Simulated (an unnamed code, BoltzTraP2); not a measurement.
## AsN (invented, wurtzite type): band edges, effective masses and transport

Aim: where do the bands of AsN (invented, wurtzite type) have their extrema, how heavy are electrons and holes, and what Seebeck coefficient follows?

Calculated with the unnamed code; DFT PBEsol, scalar-relativistic, plane waves, PAW.

**1. Starting point**

It takes space group P6_3mc (No. 186, hexagonal). Conventional cell: a = 3.152 Å, b = 3.152 Å, c = 5.147 Å, α = 90.00°, β = 90.00°, γ = 120.00°. Nearest to As lie 4 N at 1.93 Å. Nearest to N lie 4 As at 1.93 Å. Farther neighbours and most contacts between anions are not listed.

Coordinates:

```cif
data_structure
_symmetry_space_group_name_H-M 'P6_3mc'
_symmetry_Int_Tables_number 186
_cell_length_a 3.1517
_cell_length_b 3.1517
_cell_length_c 5.1467
_cell_angle_alpha 90.000
_cell_angle_beta 90.000
_cell_angle_gamma 120.000
_cell_volume 44.27
loop_
_atom_site_label
_atom_site_type_symbol
_atom_site_symmetry_multiplicity
_atom_site_Wyckoff_symbol
_atom_site_fract_x
_atom_site_fract_y
_atom_site_fract_z
_atom_site_occupancy
As1 As 2 b 0.33333 0.66667 0.00000 1
N1 N 2 b 0.33333 0.66667 0.37500 1
```

**2. A first look on a coarse mesh**

A cheap first run: it tells metal from semiconductor and sets the mesh and the occupations of what follows.

File input.yaml:

```yaml
crystal:
  lattice:
    - [3.151678, 0.0, 0.0]
    - [-1.575839, 2.729433, 0.0]
    - [0.0, 0.0, 5.14669]
  atoms:
    - { symbol: As, position: [0.333333, 0.666667, 0.0] }
    - { symbol: As, position: [0.666667, 0.333333, 0.5] }
    - { symbol: "N", position: [0.333333, 0.666667, 0.375] }
    - { symbol: "N", position: [0.666667, 0.333333, 0.875] }
kpoints:
  mp_grid: { grid: [6, 6, 4] }
hamiltonian:
  xc: pbesol
scf:
  occupations: { method: gaussian, width: 0.1 }
output:
  forces: true
  stress: true
  eigenvalues: true
```

Started as:

```
dft run input.yaml --threads 2 --pin off --max-ram 5120MiB --backend cpu --events-out ev --progress --plain --runs-dir out
```

Numbers of over 12 decimals in the logs are rounded to 6 here.

Log:

```text
Warning: the atoms were moved onto the symmetric positions of the space group found under crystal.symmetry.tolerance 1.0e-5 (fractional; no operation is sought that the atoms, as they stand in a round, miss by more than twice it, and no atom is moved by as much as it), and the run uses the moved positions. Before a round's move an operation carried an atom to 3.15e-6 Å from where it should land, the largest such dist [...]
Engine: dft, aarch64-unknown-linux-gnu
Pseudopotentials: kind: paw
Pseudopotential: As, paw, valence charge 15, recommended cutoff 420 eV (normal), As.paw
Pseudopotential: N, paw, valence charge 5, recommended cutoff 420 eV (normal), N.paw
Functional definition: PBEsol
  exchange = pbesol_x
  correlation = pbesol_c
Crystal: 4 atoms, lattice volume = 44.273 Å³
Basis set: ecut = 420 eV, 869 PW (Γ), exchange–correlation on 48×48×72 points (8 copies of the dense FFT grid, shifted against one another)
Bands: 24, of which v1, the nominal top of the filled ones, is band 20 counted from 1 (19 counted from 0)
Symmetry: 12 space group operations
Space group: P63mc (ITA 186), of the structure as read, at distance tolerance 3.5e-5 Å
k-points: 21 of 144 (time reversal used)
Non-local potential: As, projectors of the file, l = 0: 2, l = 1: 2, l = 2: 3, l = 3: 1
Non-local potential: N, projectors of the file, l = 0: 2, l = 1: 2, l = 2: 1
PAW form: soft (Blöchl's): semilocal exchange-correlation on the pseudo side does not see the compensation charge
PAW frozen core: As, regenerated for the run's functional, and the local potential with it (the file was generated under x = pbe(κ = 0.804, μ = 0.219515), c = pbe(β = 0.066725))
PAW frozen core: N, regenerated for the run's functional, and the local potential with it (the file was generated under x = pbe(κ = 0.804, μ = 0.219515), c = pbe(β = 0.066725))
PAW one-centre angular grid: As, 590 points (default); XC on 64 Gauss nodes
PAW one-centre angular grid: N, 110 points (default); XC on 64 Gauss nodes
Initial density: superposition of atomic densities (neutral atoms: chi_scale 0, normalization atom), corrected by the library's trained network
Initial wavefunctions: pseudopotential atomic-orbital guess
Functional: x = pbesol(κ = 0.804, μ = 0.123457), c = pbesol(β = 0.046)
SCF iter   1: F=—  HF=-10376.690490 eV  |F-HF|=—  |Δ(HF+E_count)|=         —  Δρ=1.40e-2  dr2=1.08e-1  ethr=1.77e-3  ⟨swp⟩=5.0  Hψ=2099  notcnv=0
preconditioner: auto → Kerker (q_TF=auto, 2.683 Å⁻¹)  [metal: Δε(μ)=0.111 eV  Ē_g=11.980 eV  σ=0.100 eV  W_gap=0.46  n_scr=22 (ndim 8)  ℏωp=25.0 eV  f_vac=0.000  D(μ)=1.82/eV (n_scr^D=22)]
SCF iter   2: F=—  HF=-10376.668034 eV  |F-HF|=—  |Δ(HF+E_count)|=   2.25e-2  Δρ=5.99e-3  dr2=1.54e-2  ethr=2.70e-4  ⟨swp⟩=2.0  Hψ=738  notcnv=0  defer=1
SCF iter   3: F=—  HF=-10376.666179 eV  |F-HF|=—  |Δ(HF+E_count)|=   1.85e-3  Δρ=3.07e-3  dr2=4.55e-3  ethr=3.84e-5  ⟨swp⟩=1.0  Hψ=503  notcnv=0  defer=1
SCF iter   4: F=—  HF=-10376.665732 eV  |F-HF|=—  |Δ(HF+E_count)|=   4.47e-4  Δρ=7.29e-4  dr2=3.09e-4  ethr=1.14e-5  ⟨swp⟩=2.1  Hψ=923  notcnv=0  defer=1
SCF iter   5: F=—  HF=-10376.665555 eV  |F-HF|=—  |Δ(HF+E_count)|=   1.77e-4  Δρ=4.33e-4  dr2=6.35e-5  ethr=7.72e-7  ⟨swp⟩=2.0  Hψ=922  notcnv=0  defer=1
SCF iter   6: F=—  HF=-10376.665553 eV  |F-HF|=—  |Δ(HF+E_count)|=   1.91e-6  Δρ=5.18e-5  dr2=7.64e-7  ethr=1.59e-7  ⟨swp⟩=2.1  Hψ=631  notcnv=0  defer=1
SCF iter   7: F=-10376.665553 eV  HF=-10376.665553 eV  |F-HF|=3.37e-8  |Δ(HF+E_count)|=   4.47e-8  Δρ=1.36e-5  dr2=8.53e-8  ethr=2.50e-10  ⟨swp⟩=5.1  Hψ=2229  notcnv=0
SCF 1 converged in 7 iterations: F = -10376.665553 eV  dr2 = 8.53e-8
  greatest PAW one-centre occupation: 1.000 electrons in one spin orbital (limit 2), on the As atom at site 0 (counted from 0), in its partial waves of l = 2
SCF converged after 7 iterations
Free energy (F): -10376.665553 eV
Harris-Foulkes:  -10376.665553 eV  (|F-HF|=3.37e-8)
Internal energy: -10376.656153 eV  (E = F + TS)
E sigma→0 (E₀):  -10376.660853 eV
Entropy (-TS):   -0.009401 eV (-2.350 meV/atom)
Fermi energy:    15.909853 eV
--- Per-component energies (eV) ---
  E_band       = -314.188126
  E_kinetic    = 481.154225
  E_local      = -3178.028634  (includes V_loc(G=0)·N_el)
  E_nonlocal   = -1238.344411
  E_hartree    = 1757.654414
  E_xc         = -283.368598
  E_vxc        = -319.374572  (∫ρ·V_xc dr)
  E_paw        = -3829.923396  (= ΣΔE_a)
  E_vpaw       = 425.096102  (= ΣTr[D̂ρ^β])
  E_aug_tail   = 0.000171  (compensation charges beyond the density's cutoff)
  E_ewald      = -4087.788979
  E_core_change = 1.989055  (= ΣΔE_core)
  E_smearing   = -0.009401  (= −TS)
  E_closure    = 0.000000  (closes the sum)
  Σ components = -10376.665553   (vs F -10376.665553, Δ=0.00e0)
--- Forces (eV/Å), atoms counted from 1 ---
  atom   1  As    -0.00000000     0.00000000     0.74790418
  atom   2  As     0.00000000    -0.00000000     0.74790418
  atom   3  N      0.00000000     0.00000000    -0.74795763
  atom   4  N     -0.00000000    -0.00000000    -0.74795763
  max |Σ_I F_I| component: 1.07e-4 eV/Å
--- Stress (GPa, compression-positive) ---
       63.338650       0.000000      -0.000000
       -0.000000      63.338650      -0.000000
       -0.000000       0.000000      52.612071
  P = ⅓ Tr σ = 59.7631 GPa (597.631 kbar)
--- Band table (eV; the first three rows and the last of 21) ---
  k-point 0: bands = [... 16 lower, 10.6708, 10.6708, 11.4366, 12.5636, 17.5534, 17.5534, 18.1678, 19.8065]
  k-point 1: bands = [... 16 lower, 10.4406, 10.4406, 12.8209, 13.0471, 17.6000, 17.8014, 17.8014, 19.3531]
  k-point 2: bands = [... 16 lower, 9.9354, 9.9354, 13.3877, 13.3877, 18.0596, 18.0596, 18.4844, 18.4844]
  k-point 20: bands = [... 16 lower, 8.8124, 8.8124, 14.7761, 14.7761, 17.7386, 17.7386, 18.8697, 18.8697]
```

Wall time 1.6 s (2 threads of Arm Neoverse V1, shared host); peak memory 0.3 GiB.

This step gave:

```yaml
free_energy: -10376.6656 eV
energy_at_zero_smearing: -10376.6609 eV
smearing_term_ts: 0.009401 eV
pressure: 59.76 GPa
energy_per_atom: -2594.1652 eV
volume_per_atom: 11.07 Å³
gap_on_the_ground_state_mesh: 0 eV
```

Force by atom:

```tsv
atom	x (eV/Å)	y (eV/Å)	z (eV/Å)	size
As1	0.000	0.000	0.748	0.748
As2	0.000	0.000	0.748	0.748
N3	0.000	0.000	-0.748	0.748
N4	0.000	0.000	-0.748	0.748
```

The cell starts compressed (59.8 GPa), and the mesh shows no gap.

**3. Rough relaxation**

The start is far from rest, so a rough relaxation on the coarse mesh comes first.

input.yaml: that of step 2 with these lines changed.

```diff
@@ -11,3 +11,3 @@
 kpoints:
-  mp_grid: { grid: [6, 6, 4] }
+  mp_grid: { grid: [9, 9, 4] }
 hamiltonian:
@@ -20 +20,6 @@
   eigenvalues: true
+relax:
+  adjacent_minimum: "off"
+  f_tol: 0.05
+  max_steps: 80
+  cell: { stress_tol: 0.5 }
```

Log:

```text
[...]
Crystal: 4 atoms, lattice volume = 44.273 Å³
Basis set: ecut = 420 eV, 869 PW (Γ), exchange–correlation on 48×48×72 points (8 copies of the dense FFT grid, shifted against one another)
Bands: 24, of which v1, the nominal top of the filled ones, is band 20 counted from 1 (19 counted from 0)
Symmetry: 12 space group operations
[...]
k-points: 36 of 324 (time reversal used)
[...]
SCF iter   1: F=—  HF=-10376.808585 eV  |F-HF|=—  |Δ(HF+E_count)|=         —  Δρ=1.58e-2  dr2=1.44e-1  ethr=1.77e-3  ⟨swp⟩=5.1  Hψ=3630  notcnv=0
[...]
SCF iter   7: F=-10376.773223 eV  HF=-10376.773223 eV  |F-HF|=8.17e-9  |Δ(HF+E_count)|=   9.91e-8  Δρ=5.24e-6  dr2=9.39e-9  ethr=2.50e-10  ⟨swp⟩=4.2  Hψ=3178  notcnv=0
SCF 1 converged in 7 iterations: F = -10376.773223 eV  dr2 = 9.39e-9
[...]
relax step   1: F+E_penalty+E_count = -10376.77322298 eV  Δ(F+E_penalty+E_count) = +0.000e0 eV  max|allowed force component| = 9.151e-1 eV/Å  Δτ_max = 0.0000 Å  P = +57.797 GPa  Ω = 44.273 Å³  (7 SCF iters, dr2 threshold 1.00e-7 eV, accepted)
Crystal: 4 atoms, lattice volume = 50.325 Å³
Basis set: ecut = 420 eV, 991 PW (Γ), exchange–correlation on 48×48×72 points (8 copies of the dense FFT grid, shifted against one another)
[...]
iter 1 solved again at ethr=4.23e-4 eV; its pass at ethr=3.10e-3 eV (dr2=1.69e-1 eV) is discarded
[...]
SCF iter   7: F=-10378.365854 eV  HF=-10378.365854 eV  |F-HF|=1.88e-8  |Δ(HF+E_count)|=   6.04e-7  Δρ=6.93e-6  dr2=3.00e-8  ethr=1.00e-9  ⟨swp⟩=6.1  Hψ=3947  notcnv=0
SCF 2 converged in 7 iterations: F = -10378.365854 eV  dr2 = 3.00e-8
[...]
relax step   2: F+E_penalty+E_count = -10378.36585373 eV  Δ(F+E_penalty+E_count) = -1.593e0 eV  max|allowed force component| = 4.456e-1 eV/Å  Δτ_max = 0.0134 Å  P = +27.481 GPa  Ω = 50.325 Å³  energy of the carried Pulay correction = -1.535e-2 eV  (7 SCF iters, dr2 threshold 4.00e-7 eV, accepted)
Crystal: 4 atoms, lattice volume = 56.982 Å³
Basis set: ecut = 420 eV, 1099 PW (Γ), exchange–correlation on 48×48×72 points (8 copies of the dense FFT grid, shifted against one another)
[...]
SCF iter   7: F=-10379.005344 eV  HF=-10379.005344 eV  |F-HF|=1.64e-8  |Δ(HF+E_count)|=   1.57e-7  Δρ=6.65e-6  dr2=2.45e-8  ethr=1.00e-9  ⟨swp⟩=5.4  Hψ=3818  notcnv=0
SCF 3 converged in 7 iterations: F = -10379.005344 eV  dr2 = 2.45e-8
relax step   3: F+E_penalty+E_count = -10379.00534433 eV  Δ(F+E_penalty+E_count) = -6.395e-1 eV  max|allowed force component| = 1.806e-1 eV/Å  Δτ_max = 0.0130 Å  P = +5.003 GPa  Ω = 56.982 Å³  energy of the carried Pulay correction = -3.013e-2 eV  (7 SCF iters, dr2 threshold 4.00e-7 eV, accepted)
[... from here on, the SCF cycles and remarks between the steps are left out ...]
relax step   4: F+E_penalty+E_count = -10379.04260497 eV  Δ(F+E_penalty+E_count) = -3.726e-2 eV  max|allowed force component| = 1.317e-1 eV/Å  Δτ_max = 0.0018 Å  P = +0.602 GPa  Ω = 58.814 Å³  energy of the carried Pulay correction = -3.386e-2 eV  (6 SCF iters, dr2 threshold 4.00e-7 eV, accepted)
relax step   5: F+E_penalty+E_count = -10379.08834192 eV  Δ(F+E_penalty+E_count) = -4.574e-2 eV  max|allowed force component| = 1.029e-1 eV/Å  Δτ_max = 0.0168 Å  P = -2.148 GPa  Ω = 60.165 Å³  energy of the carried Pulay correction = -3.654e-2 eV  (7 SCF iters, dr2 threshold 4.00e-7 eV, accepted)
relax step   6: F+E_penalty+E_count = -10379.19868735 eV  Δ(F+E_penalty+E_count) = -1.103e-1 eV  max|allowed force component| = 2.545e-1 eV/Å  Δτ_max = 0.0351 Å  P = -5.001 GPa  Ω = 60.691 Å³  energy of the carried Pulay correction = -3.756e-2 eV  (7 SCF iters, dr2 threshold 4.00e-7 eV, accepted)
relax step   7: F+E_penalty+E_count = -10379.34462350 eV  Δ(F+E_penalty+E_count) = -1.459e-1 eV  max|allowed force component| = 3.160e-1 eV/Å  Δτ_max = 0.0303 Å  P = -4.736 GPa  Ω = 59.415 Å³  energy of the carried Pulay correction = -3.506e-2 eV  (7 SCF iters, dr2 threshold 4.00e-7 eV, accepted)
relax step   8: F+E_penalty+E_count = -10379.45198309 eV  Δ(F+E_penalty+E_count) = -1.074e-1 eV  max|allowed force component| = 1.013e-1 eV/Å  Δτ_max = 0.0153 Å  P = +0.458 GPa  Ω = 56.699 Å³  energy of the carried Pulay correction = -2.954e-2 eV  (7 SCF iters, dr2 threshold 4.00e-7 eV, accepted)
relax step   9: F+E_penalty+E_count = -10379.45737969 eV  Δ(F+E_penalty+E_count) = -5.397e-3 eV  max|allowed force component| = 3.901e-2 eV/Å  Δτ_max = 0.0007 Å  P = -0.314 GPa  Ω = 56.913 Å³  energy of the carried Pulay correction = -2.998e-2 eV  (5 SCF iters, dr2 threshold 4.00e-7 eV, accepted)
relax step  10: F+E_penalty+E_count = -10379.71817506 eV  Δ(F+E_penalty+E_count) = -2.608e-1 eV  max|allowed force component| = 4.852e-2 eV/Å  Δτ_max = 0.0000 Å  P = +4.355 GPa  Ω = 56.913 Å³  stress off target by 6.24e0 GPa  SCF on the basis re-selected at this cell (its energy is not comparable with the rows above)  (7 SCF iters)
relax step  11: F+E_penalty+E_count = -10379.76337187 eV  Δ(F+E_penalty+E_count) = -4.520e-2 eV  max|allowed force component| = 3.368e-3 eV/Å  Δτ_max = 0.0087 Å  P = +1.122 GPa  Ω = 58.710 Å³  energy of the carried Pulay correction = -4.227e-3 eV  (6 SCF iters, dr2 threshold 4.00e-7 eV, accepted)
relax step  12: F+E_penalty+E_count = -10379.76589920 eV  Δ(F+E_penalty+E_count) = -2.527e-3 eV  max|allowed force component| = 1.639e-2 eV/Å  Δτ_max = 0.0003 Å  P = +0.059 GPa  Ω = 59.352 Å³  energy of the carried Pulay correction = -5.973e-3 eV  (5 SCF iters, dr2 threshold 4.00e-7 eV, accepted)
Basis set: ecut = 420 eV, 1143 PW (Γ), exchange–correlation on 54×54×64 points (8 copies of the dense FFT grid, shifted against one another)
[...]
SCF iter   5: F=-10379.772857 eV  HF=-10379.772857 eV  |F-HF|=1.06e-9  |Δ(HF+E_count)|=   8.70e-9  Δρ=1.19e-6  dr2=1.45e-9  ethr=1.00e-11  ⟨swp⟩=4.0  Hψ=3030  notcnv=0
SCF 13 converged in 5 iterations: F = -10379.772857 eV  dr2 = 1.45e-9
relax step  13: F+E_penalty+E_count = -10379.77285655 eV  Δ(F+E_penalty+E_count) = -6.957e-3 eV  max|allowed force component| = 1.734e-2 eV/Å  Δτ_max = 0.0000 Å  P = +0.084 GPa  Ω = 59.352 Å³  stress off target by 1.28e-1 GPa  SCF on the basis re-selected at this cell (its energy is not comparable with the rows above)  (5 SCF iters)
[...]
SCF converged after 5 iterations
Free energy (F): -10379.772857 eV
[...]
Internal energy: -10379.772841 eV  (E = F + TS)
E sigma→0 (E₀):  -10379.772849 eV
Entropy (-TS):   -0.000016 eV (-0.004 meV/atom)
Fermi energy:    10.222951 eV
[...]
--- Forces (eV/Å), atoms counted from 1 ---
  atom   1  As    -0.00000000    -0.00000000     0.01733524
  atom   2  As     0.00000000     0.00000000     0.01733524
  atom   3  N      0.00000000    -0.00000000    -0.01733832
  atom   4  N      0.00000000     0.00000000    -0.01733832
  max |Σ_I F_I| component: 6.16e-6 eV/Å
--- Stress (GPa, compression-positive) ---
        0.062790       0.000000      -0.000000
        0.000000       0.062790       0.000000
       -0.000000       0.000000       0.127911
  P = ⅓ Tr σ = 0.0845 GPa (0.845 kbar)
--- Band table (eV; the first three rows and the last of 36) ---
  k-point 0: bands = [... 16 lower, 4.6888, 6.1412, 7.1143, 7.1143, 10.6232, 10.6232, 13.5103, 13.5103]
  k-point 1: bands = [... 16 lower, 5.6223, 6.6638, 6.6638, 7.5172, 10.8828, 10.8828, 12.8652, 12.8652]
  k-point 2: bands = [... 16 lower, 5.7315, 5.7315, 7.6183, 7.6183, 11.7103, 11.7103, 11.7103, 11.7103]
  k-point 35: bands = [... 16 lower, 6.4122, 6.4122, 9.6230, 9.6230, 11.7088, 11.7088, 13.4509, 13.4509]
--- Relaxed structure (11 steps of the walk, 11 accepted, 2 SCFs on fresh bases) ---
  F+E_penalty+E_count = -10379.77285655 eV   max|allowed force component| = 1.734e-2 eV/Å   (the final SCF, on the basis selected at the relaxed cell)
  cell:  # Å, volume = 59.3516 Å³
    - [3.814309, 0, 0]
    - [-1.907155, 3.303289, 0]
    - [0, 0, 4.710534]
  atoms:
    - { symbol: As, position: [0.333333, 0.666667, -0.012291] }
    - { symbol: As, position: [0.666667, 0.333333, 0.487709] }
    - { symbol: N, position: [0.333333, 0.666667, 0.387291] }
    - { symbol: N, position: [0.666667, 0.333333, 0.887291] }
```

Run time: 36 s. Hardware: 2 threads; peak memory 0.37 GiB.

Relaxation path:

```tsv
step	energy less that of the first step (eV)	largest force component (eV/Å)	pressure (GPa)	volume (Å³)
1	0.0000	0.9151	57.80	44.27
2	-1.5926	0.4456	27.48	50.32
3	-2.2321	0.1806	5.00	56.98
4	-2.2694	0.1317	0.60	58.81
5	-2.3151	0.1029	-2.15	60.16
6	-2.4255	0.2545	-5.00	60.69
7	-2.5714	0.3160	-4.74	59.41
8	-2.6788	0.1013	0.46	56.70
9	-2.6842	0.0390	-0.31	56.91
10*	-2.9450	0.0485	4.35	56.91
11	-2.9901	0.0034	1.12	58.71
12	-2.9927	0.0164	0.06	59.35
13*	-2.9996	0.0173	0.08	59.35
```

Relaxation steps marked * repeat the geometry before them on a plane-wave basis chosen anew for their cell, so energy and pressure can jump there.

Forces are held to the 12 operations that the run works with; a distortion that breaks them can't arise in this run.

```tsv
cell as run	before	after	change
a (Å)	3.152	3.814	+21.0 %
b (Å)	3.152	3.814	+21.0 %
c (Å)	5.147	4.711	-8.5 %
volume (Å³/atom)	11.07	14.84	+34.1 %
```

The atoms that moved most (Å, as changes of fractional coordinates times the final cell):

```tsv
atom	dx	dy	dz	length
N3	0.000	0.000	0.058	0.058
As2	0.000	0.000	-0.058	0.058
As1	0.000	0.000	-0.058	0.058
N4	0.000	0.000	0.058	0.058
```

Final coordinates:

```xyz
4
Lattice="3.8143 0.0000 0.0000 -1.9072 3.3033 0.0000 0.0000 0.0000 4.7105" Properties=species:S:1:pos:R:3 pbc="T T T"
As    0.0000    2.2022   -0.0579
As    1.9072    1.1011    2.2974
N     0.0000    2.2022    1.8243
N     1.9072    1.1011    4.1796
```

A gap read on the k-mesh alone can miss the band edges.

This step gave:

* free energy: -10379.7729 eV
* pressure: 0.08450 GPa
* energy per atom: -2594.9432 eV
* volume per atom: 14.84 Å³
* VBM k: 0.2222, 0.3333, 0
* CBM k: 0.1111, 0.1111, 0
* gap on the ground-state mesh: 0.4573 eV
* direct gap on the ground-state mesh: 1.587 eV

The relaxation ends with a largest force component of 0.017 eV/Å and a pressure of 0.08 GPa.

(Continued in part 2 of 3.)

[Launcher and loader lines and one remark on files are left out of these logs.]

[Logs are printed without paths, hosts, clocks, repeated set-up lines and the standing remarks that a program may print on its own settings, such as how far it seeks lower states.]

[Hosts, paths, dates, database ids (printed as entryN), source tags and the programs' standing remarks are cut or masked in the printed files.]
